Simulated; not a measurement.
**2H-LaBr2 monolayer in a perpendicular field**

Wanted: the out-of-plane response of the 2H-LaBr2 monolayer. A positive field points along +c.

Method: plane-wave DFT, PBE-D3(BJ), built-in PAW (set soft_1); PAW set soft_1.

Most raw output is cut from this account.

**1. The starting structure**

The cell holds 3 atoms: 2 Br and 1 La. Its edges and angles: a = 4.191 Å, b = 4.191 Å, c = 39.247 Å, α = 90.0°, β = 90.0°, γ = 120.0°. Vacuum lies along c.

**2. Relaxation**

The starting cell is a guess, so the in-plane lattice and the atoms are relaxed first, with the slab cut off from its images along the normal.

File input.yaml:

```yaml
crystal:
  lattice:
    - [4.191132, 0.0, 0.0]
    - [-2.095566, 3.6296267826, 0.0]
    - [0.0, 0.0, 39.2466065332]
  atoms:
    - { symbol: Br, position: [0.3333333333, 0.6666666667, 0.4471724195] }
    - { symbol: La, position: [0.0, 0.0, 0.5], spin: 1.0 }
    - { symbol: Br, position: [0.3333333333, 0.6666666667, 0.5528275805] }
  periodic: [true, true, false]
magnetization:
  spin_polarized: true
kpoints:
  mp_grid: { grid: [12, 12, 1] }
hamiltonian:
  xc: pbe
  dispersion: d3bj
  pseudopotentials: { kind: paw, paw: { folder: soft_1 } }
scf:
  occupations: { method: fermi_dirac, width: 0.05 }
  convergence: { dr2_threshold: 1.0e-09 }
relax:
  f_tol: 0.004
  max_steps: 90
  cell: {}
output:
  write_potential: true
  write_density: true
  volumetric_format: npy
```

On the command line:

```console
$ dft run input.yaml --threads 2 --pin off --max-ram 3072MiB --backend cpu --events-out ev --progress --plain --runs-dir out
```

Run time: 1.7 min. Hardware: 2 threads of Intel Xeon Platinum 8488C (Sapphire Rapids), shared host; peak memory 0.96 GiB.

Relaxation path:

| step | energy less that of the first step (eV) | largest force component (eV/Å) | volume (Å³) |
| --- | --- | --- | --- |
| 1 | 0.0000 | 0.8322 | 597.03 |
| 2 | -0.1724 | 0.0808 | 590.35 |
| 3 | -0.1839 | 0.0091 | 580.42 |
| 4 | -0.1893 | 0.0064 | 565.99 |
| 5 | -0.1893 | 0.0004 | 566.73 |
| 6* | -0.1891 | 0.0004 | 566.73 |

Relaxation steps marked * repeat the geometry before them on a plane-wave basis chosen anew for their cell, so energy and pressure can jump there.

Forces are held to the 12 operations that the run works with; a distortion that breaks them can't arise in this run.

| cell as run | before | after | change |
| --- | --- | --- | --- |
| a (Å) | 4.191 | 4.083 | -2.6 % |
| b (Å) | 4.191 | 4.083 | -2.6 % |

The atoms that moved most (Å, along periodic axes as changes of fractional coordinates times the final cell, across vacuum about the mean position):

| atom | dx | dy | dz | length |
| --- | --- | --- | --- | --- |
| Br1 | 0.000 | 0.000 | 0.142 | 0.142 |
| Br3 | 0.000 | 0.000 | -0.142 | 0.142 |

Final coordinates:

```cif
data_structure
_symmetry_space_group_name_H-M 'P 1'
_symmetry_Int_Tables_number 1
_cell_length_a 4.0834
_cell_length_b 4.0834
_cell_length_c 39.2466
_cell_angle_alpha 90.000
_cell_angle_beta 90.000
_cell_angle_gamma 120.000
_cell_volume 566.73
loop_
_atom_site_label
_atom_site_type_symbol
_atom_site_fract_x
_atom_site_fract_y
_atom_site_fract_z
_atom_site_occupancy
Br1 Br 0.33333 0.66667 0.45079 1
La2 La 0.00000 0.00000 0.50000 1
Br3 Br 0.33333 0.66667 0.54921 1
```

Numbers from this step:

- energy at zero smearing: -11822.7242 eV
- total moment: 0.9995 μB
- site moments: 0.01613, 0.3554, 0.01613 μB

Site moment by atom:

| atom | site moment (μB) |
| --- | --- |
| Br1 | 0.016 |
| La2 | 0.355 |
| Br3 | 0.016 |

The lattice constant a goes from 4.191 to 4.083 Å.

**3. Atoms held, field 0**

A sawtooth potential applies the field, turning back in the middle of the vacuum. With the dipole correction the typed value is the field outside the slab. The induced dipole is small, so the SCF threshold is tight.

The cell differs from the one that the last finished run ended in (c 39.247 → 21.863 Å).

File input.yaml:

```yaml
crystal:
  lattice:
    - [4.0833914847, 0.0, 0.0]
    - [-2.0416957423, 3.5363207593, 0.0]
    - [0.0, 0.0, 21.8628913183]
  atoms:
    - { symbol: Br, position: [0.3333333333, 0.6666666667, 0.4116564396], spin: 0.02 }
    - { symbol: La, position: [0.0, 0.0, 0.5], spin: 0.36 }
    - { symbol: Br, position: [0.3333333333, 0.6666666667, 0.5883435604], spin: 0.02 }
magnetization:
  spin_polarized: true
kpoints:
  mp_grid: { grid: [12, 12, 1] }
  band_path:
    path: [[0, 0, 0], [0.5, 0, 0], [0.33333333, 0.33333333, 0], [0, 0, 0]]
    npoints: 16
hamiltonian:
  xc: pbe
  dispersion: d3bj
  pseudopotentials: { kind: paw, paw: { folder: soft_1 } }
scf:
  occupations: { method: fermi_dirac, width: 0.02585 }
  convergence: { dr2_threshold: 1.0e-10 }
efield:
  axis: 3
  dipole_correction: true
  ramp_position: 0.97
  ramp_width: 0.06
  amplitude: 0
output:
  dos: { projected: true, e_range: [-6, 5] }
  write_potential: true
  write_density: true
  volumetric_format: npy
  elf: true
```

Run time: 19 s. Hardware: 2 threads; peak memory 0.69 GiB; 36 s of CPU time.

This step gave:

```
total moment                      : 1.0000 μB
site moments                      : 0.01614, 0.3556, 0.01614 μB
dipole along the normal           : -1.70e-8 e·Å
gap along the path                : 0.5733 eV
ionisation energy, upper face     : 4.131 eV
electron affinity, upper face     : 3.557 eV
gap, the smaller of path and mesh : 0.5733 eV
```

Running mean over a fixed 2.8 Å (it still follows the layers) of the planar mean; the ramp of the sawtooth is left out. Table of electron's electrostatic potential energy less the Fermi level by z:

| z (Å) | electron's electrostatic potential energy less the Fermi level (eV) |
| --- | --- |
| 3 | 3.87 |
| 4 | 3.87 |
| 5 | 3.87 |
| 6 | 3.84 |
| 7 | 3.24 |
| 8 | -0.356 |
| 9 | -3.48 |
| 10 | -7.16 |
| 11 | -6.67 |
| 12 | -6.89 |
| 13 | -2.94 |
| 14 | 0.169 |
| 15 | 3.46 |
| 16 | 3.85 |
| 17 | 3.87 |
| 18 | 3.87 |

The density of states has structure finer than the step of the table below, so its rows give means over 0.25 eV, whole bins alone (the curve runs from -6 to 0.7 eV). Peaks (eV: height): total -5.280: 11.2, -5.200: 11.1, -4.870: 11.5, -4.810: 13.4, -4.570: 17.9, -4.130: 16.8, -4.070: 21.9; up -5.450: 5.82, -5.280: 8.04, -4.900: 6.84, -4.620: 9.96, -4.130: 11.4, -3.960: 4.85, -0.650: 8.07; down -5.200: 8.42, -4.810: 12.3, -4.570: 12.7, -4.070: 16.7, -3.930: 6.53, 0.420: 5.16.

Density of states against energy, zero at the Fermi level of the run, which the smearing sets inside the gap; means over each step; values in states/eV a cell:

| energy (eV) | total | up | down |
| --- | --- | --- | --- |
| -5.75 | 0.324 | 0.324 | 0 |
| -5.50 | 4.08 | 2.64 | 1.44 |
| -5.25 | 7.47 | 3.24 | 4.23 |
| -5.00 | 6.04 | 3.76 | 2.27 |
| -4.75 | 5.64 | 2.25 | 3.39 |
| -4.50 | 7.85 | 3.70 | 4.16 |
| -4.25 | 9.32 | 5.51 | 3.81 |
| -4.00 | 8.69 | 3.17 | 5.53 |
| -3.75 | 0 | 0 | 0 |
| -3.50 | 0 | 0 | 0 |
| -3.25 | 0 | 0 | 0 |
| -3.00 | 0 | 0 | 0 |
| -2.75 | 0 | 0 | 0 |
| -2.50 | 0 | 0 | 0 |
| -2.25 | 0 | 0 | 0 |
| -2.00 | 0 | 0 | 0 |
| -1.75 | 0 | 0 | 0 |
| -1.50 | 0 | 0 | 0 |
| -1.25 | 0 | 0 | 0 |
| -1.00 | 0 | 0 | 0 |
| -0.75 | 1.77 | 1.77 | 0 |
| -0.50 | 2.28 | 2.28 | 0 |
| -0.25 | 0.181 | 0.181 | 0 |
| 0.00 | 0 | 0 | 0 |
| 0.25 | 0.791 | 0 | 0.791 |
| 0.50 | 2.70 | 0.00651 | 2.69 |

Projected DOS per atom over height of the atomic layer and energy from the Fermi level. Layers: Br La Br from below.

Ten even steps from '_' (0.00 states/eV) to '@' (3.76 states/eV), each cell a mean:
```
__++__
__--__
______
__..__
__**__
______
______
______
______
______
______
______
______
______
______
@@..@@
%%..%%
%%::%%
##::##
##--##
--..--
______
```
Columns: height of the atomic layer (Å) from 9 to 12.9; rows upwards: energy from the Fermi level (eV) from -5.96 to 0.7.

Projected DOS per atom, spin up over height of the atomic layer and energy from the Fermi level. Layers: Br La Br from below.

Ten even steps from '0' (0.00 states/eV) to '9' (2.29 states/eV), each cell a mean:
```
020
000
000
020
090
000
000
000
000
000
000
000
000
000
000
717
717
616
626
525
323
000
```
Columns: height of the atomic layer (Å) from 9 to 12.9; rows upwards: energy from the Fermi level (eV) from -5.96 to 0.7.

Projected DOS per atom, spin down over height of the atomic layer and energy from the Fermi level. Layers: Br La Br from below.

Values in states/eV, 22 rows by 3 columns, each cell a mean:
```
0.04 1.59 0.04
0.05 1.35 0.05
0.00 0.00 0.00
0.00 0.00 0.00
0.00 0.00 0.00
0.00 0.00 0.00
0.00 0.00 0.00
0.00 0.00 0.00
0.00 0.00 0.00
0.00 0.00 0.00
0.00 0.00 0.00
0.00 0.00 0.00
0.00 0.00 0.00
0.00 0.00 0.00
0.02 0.00 0.02
2.12 0.31 2.12
1.50 0.28 1.50
1.58 0.46 1.58
1.41 0.48 1.41
1.48 0.69 1.48
0.42 0.22 0.42
0.00 0.00 0.00
```
Columns: height of the atomic layer (Å) from 9 to 12.9; rows upwards: energy from the Fermi level (eV) from -5.96 to 0.7.

Deep bands are left out, so band numbers here count from the lowest band kept and differ from the log's. The electronic bands at the labelled points (eV, zero at the Fermi level of the run, which the smearing sets inside the gap; # counts the bands kept):

| point | up #7 | up #8 | up #9 | up #10 | down #7 | down #8 | down #9 | down #10 |
| --- | --- | --- | --- | --- | --- | --- | --- | --- |
| Γ | -0.43 | 0.62 | 0.94 | 0.94 | 0.64 | 0.86 | 1.14 | 1.14 |
| halfway | -0.64 | 0.78 | 0.84 | 0.95 | 0.42 | 0.97 | 1.07 | 1.08 |
| M | -0.66 | 0.82 | 0.84 | 0.86 | 0.31 | 0.98 | 1.05 | 1.06 |
| halfway | -0.50 | 0.78 | 0.87 | 0.89 | 0.51 | 1.02 | 1.03 | 1.04 |
| K | -0.26 | 0.67 | 0.87 | 0.95 | 0.80 | 0.94 | 1.03 | 1.06 |
| halfway | -0.65 | 0.78 | 0.84 | 0.93 | 0.42 | 0.98 | 1.06 | 1.07 |
| Γ | -0.43 | 0.62 | 0.94 | 0.94 | 0.64 | 0.86 | 1.14 | 1.14 |

Spin density in the ca plane at fractional y = 0.667, with atoms of Br within 0.2 Å of it.

Values in units of 1e-2 e/Å³, 6 rows by 16 columns, each cell a mean:
```
0.0 0.0 0.0 0.0 0.0 0.0 0.0 0.2 2.7 4.9 0.5 0.1 0.0 0.0 0.0 0.0
0.0 0.0 0.0 0.0 0.0 0.0 0.0 0.2 2.4 4.3 0.5 0.1 0.0 0.0 0.0 0.0
0.0 0.0 0.0 0.0 0.0 0.0 0.1 0.1 0.9 1.5 0.2 0.1 0.1 0.0 0.0 0.0
0.0 0.0 0.0 0.0 0.0 0.1 0.4 0.0 0.0 0.1 0.0 0.3 0.2 0.0 0.0 0.0
0.0 0.0 0.0 0.0 0.0 0.1 0.3 0.0 0.1 0.3 0.0 0.2 0.2 0.0 0.0 0.0
0.0 0.0 0.0 0.0 0.0 0.0 0.1 0.1 1.3 2.2 0.3 0.1 0.0 0.0 0.0 0.0
```
Columns run along c (16.0 Å, from fractional 0.09 to 0.82 of the cell), rows up along a (4.1 Å). Atoms in or near the plane, at fractional coordinates: Br at (0.41, 0.33), Br at (0.59, 0.33).

Valence density in the ca plane at fractional y = 0.667, with atoms of Br within 0.2 Å of it. It is the smooth field of the valence electrons, not physical close to the nuclei.

Ten even steps from '0' (0.0 e/Å³) to '9' (1.1 e/Å³), each cell a mean:
```
00000000000000000000000122110000000000000000
00000000000000000000000133210000000000000000
00000000000000000000000122210000000000000000
00000000000000000011111111111111000000000000
00000000000000000135542100113565210000000000
00000000000000001489984100126999620000000000
00000000000000001693396200148717931000000000
00000000000000002692296200148606931000000000
00000000000000001489984100137999620000000000
00000000000000000246642100113575310000000000
00000000000000000012211111111221100000000000
```
Columns run along c (16.0 Å, from fractional 0.09 to 0.82 of the cell), rows up along a (4.1 Å). Atoms in or near the plane, at fractional coordinates: Br at (0.41, 0.33), Br at (0.59, 0.33).

Electrostatic potential energy in the ca plane at fractional y = 0.667, with atoms of Br within 0.2 Å of it. With pseudopotentials it is smooth inside the atoms' cores, unlike the true potential.

Ten even steps from '0' (-52 eV) to '9' (4 eV), each cell a mean:
```
99999999999999999999998877889999999999999999
99999999999999999999998877789999999999999999
99999999999999999999998877889999999999999999
99999999999999999999999888889999999999999999
99999999999999999987789988998767899999999999
99999999999999999841148999986212699999999999
99999999999999999610016999984000489999999999
99999999999999999610016999983000389999999999
99999999999999999830147999986201699999999999
99999999999999999986688999998767899999999999
99999999999999999999999888889999999999999999
```
Columns run along c (16.0 Å, from fractional 0.09 to 0.82 of the cell; values clipped at the 3rd and 97th percentile), rows up along a (4.1 Å). Atoms in or near the plane, at fractional coordinates: Br at (0.41, 0.33), Br at (0.59, 0.33).

The gap is 0.57 eV, with the valence edge 4.13 eV and the conduction edge 3.56 eV under the upper vacuum level. Spin-orbit coupling, left out in this run, matters for the bands of elements this heavy.

**4. Atoms held, field 0.1 V/Å**

input.yaml: that of step 3 with these lines changed.

```diff
@@ -26,7 +26,6 @@
   dipole_correction: true
-  ramp_position: 0.97
-  ramp_width: 0.06
-  amplitude: 0
+  ramp_position: 0.9497
+  ramp_width: 0.1006
+  amplitude: 0.1
 output:
-  dos: { projected: true, e_range: [-6, 5] }
   write_potential: true
@@ -34,2 +33 @@
   volumetric_format: npy
-  elf: true
```

Wall time 18 s (2 threads); peak memory 0.69 GiB; 34 s of CPU time.

The dipole is 0.0415 e·Å, and the gap 0.573 eV.

**5. Single point, field -0.1 V/Å**

input.yaml: that of step 4 with these lines changed.

```diff
@@ -28,3 +28,3 @@
   ramp_width: 0.1006
-  amplitude: 0.1
+  amplitude: -0.1
 output:
```

Elapsed: 18 s, on 2 threads; peak memory 0.68 GiB.

The dipole is -0.0415 e·Å, and the gap 0.573 eV.

**6. Response, atoms held**

This step: plane-wave DFT, PBE-D3(BJ), built-in PAW (set soft_1); response to a field along the normal, atoms held; PAW set soft_1.

The dipoles give the slope, and the difference of two potentials shows where the field is screened.

This step gave:

```
equivalent conductor thickness p/(ε₀AE) : 5.205 Å
distance between the outer atoms        : 3.863 Å
```

Dipole of the cell against applied field:

| applied field (V/Å) | dipole of the cell (e·Å) |
| --- | --- |
| -0.1000 | -0.0415 |
| 0.0000 | 0 |
| 0.1000 | 0.0415 |

The total moment stays at 1.000 μB for applied field from -0.1 to 0.1 V/Å.

Local field over the applied field, running mean. From the potentials at -0.1 and 0.1 V/Å; running mean over 2.5 Å. Local field over applied field against z:

| z (Å) | local field over applied field |
| --- | --- |
| 4.5 | 0.999 |
| 5.0 | 0.998 |
| 5.5 | 0.993 |
| 6.0 | 0.978 |
| 6.5 | 0.938 |
| 7.0 | 0.849 |
| 7.5 | 0.708 |
| 8.0 | 0.545 |
| 8.5 | 0.384 |
| 9.0 | 0.253 |
| 9.5 | 0.174 |
| 10.0 | 0.143 |
| 10.5 | 0.142 |
| 11.0 | 0.145 |
| 11.5 | 0.141 |
| 12.0 | 0.147 |
| 12.5 | 0.191 |
| 13.0 | 0.284 |
| 13.5 | 0.427 |
| 14.0 | 0.591 |
| 14.5 | 0.750 |
| 15.0 | 0.880 |
| 15.5 | 0.953 |
| 16.0 | 0.984 |
| 16.5 | 0.995 |
| 17.0 | 0.998 |
| 17.5 | 1.000 |

Electrons, planar mean, per unit field. Induced electron density against z:

| z (Å) | induced electron density (e/Å³ per V/Å) |
| --- | --- |
| 4.08 | 9.7e-7 |
| 4.52 | 2.7e-6 |
| 4.81 | 5.4e-6 |
| 5.25 | 1.5e-5 |
| 5.54 | 3.1e-5 |
| 5.98 | 8.7e-5 |
| 6.27 | 1.7e-4 |
| 6.70 | 4.5e-4 |
| 7.00 | 8.1e-4 |
| 7.43 | 0.00183 |
| 7.72 | 0.00277 |
| 8.16 | 0.00339 |
| 8.45 | 0.00238 |
| 8.89 | 9.2e-4 |
| 9.33 | 4.4e-4 |
| 9.62 | -1.8e-4 |
| 10.06 | -5.1e-4 |
| 10.35 | 3.3e-5 |
| 10.79 | 5.2e-4 |
| 11.08 | -5.2e-4 |
| 11.51 | -3.3e-5 |
| 11.81 | 5.1e-4 |
| 12.24 | 1.8e-4 |
| 12.53 | -4.4e-4 |
| 12.97 | -9.2e-4 |
| 13.41 | -0.00238 |
| 13.70 | -0.00339 |
| 14.14 | -0.00277 |
| 14.43 | -0.00183 |
| 14.87 | -8.1e-4 |
| 15.16 | -4.5e-4 |
| 15.60 | -1.7e-4 |
| 15.89 | -8.7e-5 |
| 16.32 | -3.1e-5 |
| 16.62 | -1.5e-5 |
| 17.05 | -5.4e-6 |
| 17.34 | -2.7e-6 |
| 17.78 | -9.7e-7 |

By hand: between -0.1 and 0.1 V/Å the dipole changes by 0.08307 e·Å, a slope of 0.4154 e·Å²/V. A perfect conductor of thickness t has p = ε₀AEt, so t = 180.95 × 0.4154 / 14.440 = 5.20 Å (e/ε₀ = 180.95 V·Å, A in Å²).

The induced dipole is that of a conductor 5.20 Å thick.

**7. Summary of results**

```
gap without field                          : 0.573 eV
ionisation energy, upper face              : 4.13 eV
electron affinity, upper face              : 3.56 eV
equivalent conductor thickness, atoms held : 5.20 Å
```

The induced dipole equals that of a perfect conductor 5.20 Å thick, while the outer atoms lie 3.86 Å apart; an out-of-plane ε follows only once a thickness t is chosen, by 1 − 1/ε = 5.20 Å / t. The gap stays within 0.01 eV of 0.57 eV over the fields run, up to 0.1 V/Å in size. Semilocal functionals give gaps that are too small, and excitons are not included. The magnetic order is the one reached from the typed start; other orders were not compared. Spin-orbit coupling is left out, which matters for the bands of elements this heavy.

[Logs are printed without paths, hosts, clocks, repeated set-up lines and the standing remarks that a program may print on its own settings, such as how far it seeks lower states.]

[Hosts, paths, dates, database ids (printed as entryN), source tags and the programs' standing remarks are cut or masked in the printed files.]

[Maps of the electrostatic potential energy from the program leave out the sawtooth potential of an applied field or a dipole correction, so their vacuum need not be flat; planar profiles and work functions include it.]
